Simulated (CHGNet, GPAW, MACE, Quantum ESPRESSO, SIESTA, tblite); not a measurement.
# Random wurtzite alloy of AlN and GaN (72 atoms): other programs against plane waves

One geometry of random wurtzite alloy of AlN and GaN (72 atoms) is solved by several programs and methods. How far do their forces lie from a plane-wave PBE run?

Results are calculated, not measured.

## Step 1: The structure

The cell holds 72 atoms (27 Ga, 36 N and 9 Al), with edges of 9.51, 9.51 and 10.27 Å. Recipe: wurtzite AlN, 3 x 3 x 2 conventional cells, 27 of 36 Al sites given to Ga at random (x = 0.750), lattice by Vegard's rule (a = 3.17 Å, c = 5.134 Å); not relaxed, displaced by a Gaussian of 0.02 Å. Then every atom was moved at random, 0.05 Å r.m.s. a Cartesian component. The density is 5.43 g/cm³.

## Step 2: The reference input

Quantum ESPRESSO 7.5: Kohn-Sham DFT, PBE, SSSP efficiency 1.3.0 pseudopotentials, plane waves. Its input, pw.in:

```
&control
  calculation = 'scf'
  pseudo_dir = './pseudo'
  outdir = './tmp'
  disk_io = 'none'
  tprnfor = .true.
  tstress = .true.
/
&system
  ibrav = 0
  nat = 72
  ntyp = 3
  ecutwfc = 70
  ecutrho = 560
  nosym = .true.
  occupations = 'smearing'
  smearing = 'fd'
  degauss = 0.003675
/
&electrons
  conv_thr = 3.6e-07
  electron_maxstep = 100
  mixing_beta = 0.4
  mixing_mode = 'plain'
  diagonalization = 'david'
/
ATOMIC_SPECIES
Ga 69.723 Ga.upf
N 14.007 N.upf
Al 26.982 Al.upf
CELL_PARAMETERS angstrom
9.50940 0.00000 0.00000
-4.75470 8.23538 0.00000
0.00000 0.00000 10.26840
ATOMIC_POSITIONS crystal
Ga 0.00387 0.01113 0.99756
N 0.11339 0.22554 0.06464
Al 0.10446 0.22089 0.25133
N 0.00671 0.00137 0.29907
[... 66 atom lines left out ...]
Ga 0.77060 0.88069 0.74494
N 0.65835 0.66238 0.81043
K_POINTS gamma
```

```console
$ OMP_NUM_THREADS=1 pw.x -in pw.in > output.txt
```

Wall time 28 min (1 thread of Intel Xeon Platinum 8488C (Sapphire Rapids), shared host); peak memory 3.2 GiB.

It converged with an r.m.s. force component of 1.5 eV/Å and a pressure of 8.1 GPa.

Its highest filled and lowest empty levels lie 2.24 eV apart on its k-points.

## Step 3: The other programs

- CHGNet: machine-learned potential, published weights.
- GPAW 26.7.0: PAW with atomic orbitals (LCAO), plane waves or a real-space grid of spacing h.
- MACE: machine-learned potential, published weights.
- SIESTA 5.4.2: numerical atomic orbitals, whose automatically made sets are far from complete, with PseudoDojo norm-conserving potentials that we converted to its format (checked against plane waves on the same files for H, C, O, Si, Ge and Ca alone); labels give functional, basis size, energy shift and mesh cutoff.
- tblite 0.8.0: extended tight binding, driven from Python.

All use the same cell and atoms, and the electronic-structure runs the same k-mesh.

## Step 4: All runs compared

Differences are against the reference: forces as r.m.s. over components, share as that over the reference's r.m.s. force, slope as the fitted ratio of a run's forces to the reference's.

```tsv
run	Δ force, r.m.s. (meV/Å)	share (%)	slope	Δ pressure (GPa)	Δ gap (eV)	cores	CPU time	memory (GiB)
reference	-	-	-	-	-	1	28 min	3.2
CHGNet r2SCAN potential	535	36.7	0.640	-6.95	-	1	-	-
GPAW PBE, LCAO dzp, h 0.18 Å	545	37.4	1.329	-	-0.0212	1	-	-
GPAW PBE, LCAO dzp, h 0.18 Å, other mixer settings	545	37.5	1.329	-	-0.0213	2	-	-
GPAW PBE, LCAO sz(dzp), h 0.18 Å (coarse)	733	50.4	1.468	-	0.0559	1	-	-
GPAW RPBE, LCAO dzp, h 0.18 Å	573	39.4	1.347	-	-0.0019	1	-	-
MACE MP-0b3 medium potential	309	21.2	0.797	-1.57	-	1	-	-
MACE MPA-0 medium potential	118	8.08	0.942	-1.18	-	1	-	-
SIESTA PBE, DZP, shift 0.01 Ry, mesh 500 Ry	72.1	4.96	1.040	2.75	0.0463	2	-	-
tblite GFN1-xTB	378	26.0	0.818	12.8	-	1	-	-
```

Rows marked coarse were listed beforehand as settings not expected to be converged; some can still land near the reference.

Runs without a result: GPAW PBE, LCAO szp(dzp), h 0.18 Å (cut off at its time limit).

CPU time is summed over cores on shared hosts, so it is rough.

## Step 5: Findings

Forces lie from 5.0 % (SIESTA PBE, DZP, shift 0.01 Ry, mesh 500 Ry) to 50 % (GPAW PBE, LCAO sz(dzp), h 0.18 Å, coarse) of the reference's r.m.s. force of 1.5 eV/Å away from it. The PBE runs in local orbitals, coarse settings apart, differ by 5.0 % (SIESTA PBE, DZP, shift 0.01 Ry, mesh 500 Ry) to 37 % (GPAW PBE, LCAO dzp, h 0.18 Å, other mixer settings); basis, grid and potentials can all enter. Tight binding differs by 26 % (tblite GFN1-xTB); it is another model, with fitted parameters of its own, and the xTB methods hold dispersion. Machine-learned potentials differ by 8.1 % (MACE MPA-0 medium potential) to 37 % (CHGNet r2SCAN potential); they were trained on other programs' data, some at another functional. Among those trained on PBE data the slope goes as low as 0.80, which softening far from their training structures can give, though the reference's k-sampling is untested too.

Rows with another functional or a dispersion term differ by 39 % (GPAW RPBE, LCAO dzp, h 0.18 Å), which mixes the change of model with differences of basis and potentials. Runs with settings chosen to be coarse differ by 50 % (GPAW PBE, LCAO sz(dzp), h 0.18 Å), their programs' other errors included. GPAW PBE, LCAO sz(dzp), h 0.18 Å stiffens the forces by a factor of 1.47 while following their directions (correlation 0.992); the slopes of the 4 GPAW runs lie between 1.33 and 1.47. Pressures at PBE, coarse settings apart, lie +2.75 GPa from the reference's. Gaps at PBE, coarse settings apart, lie -0.02 to +0.05 eV from the reference's, on k-points that hold the band edges only if these fold onto them.

**Limits.** Periodic xTB results under one method name differ between programs and library versions. The potentials hold different valence shells: 558 electrons in the reference, 288 in GPAW; this bears on differences. GPAW's setups keep the filled d shell of Ga in the core. The reference's pressure holds the uncorrected Pulay stress of its 70 Ry basis, so small pressure differences may be the reference's own error. GPAW's Ga setup keeps the 3d shell in the core. Machine-learned potentials mimic data converged in k, so the reference's own k-point error enters their differences. The reference's stress is far from hydrostatic: its diagonal is 9.3, 9.6, 5.2 GPa, compression counted positive. The host structure and its lattice constant were typed by rule, without a check against the phase diagram. The electronic-structure runs sample only Γ, in a cell whose shortest periodic width is 8 Å. The reference's pressure of 8.1 GPa reflects the volume that the recipe set, positions that aren't this level's minimum and the coarse k-sampling. Spin–orbit coupling is left out. Where levels are smeared, the DFT runs use Fermi–Dirac occupations at 580 K (0.05 eV), and energies are free energies. The atoms were displaced at random, and shares hang on the size of the forces that this gives. The reference's cutoffs and mesh weren't converged further here.

[Logs are printed without paths, hosts, clocks, repeated set-up lines and the standing remarks that a program may print on its own settings, such as how far it seeks lower states.]

[Hosts, paths, dates, database ids (printed as entryN), source tags and the programs' standing remarks are cut or masked in the printed files.]

[Cells were taken only where this reference lay near another plane-wave run.]
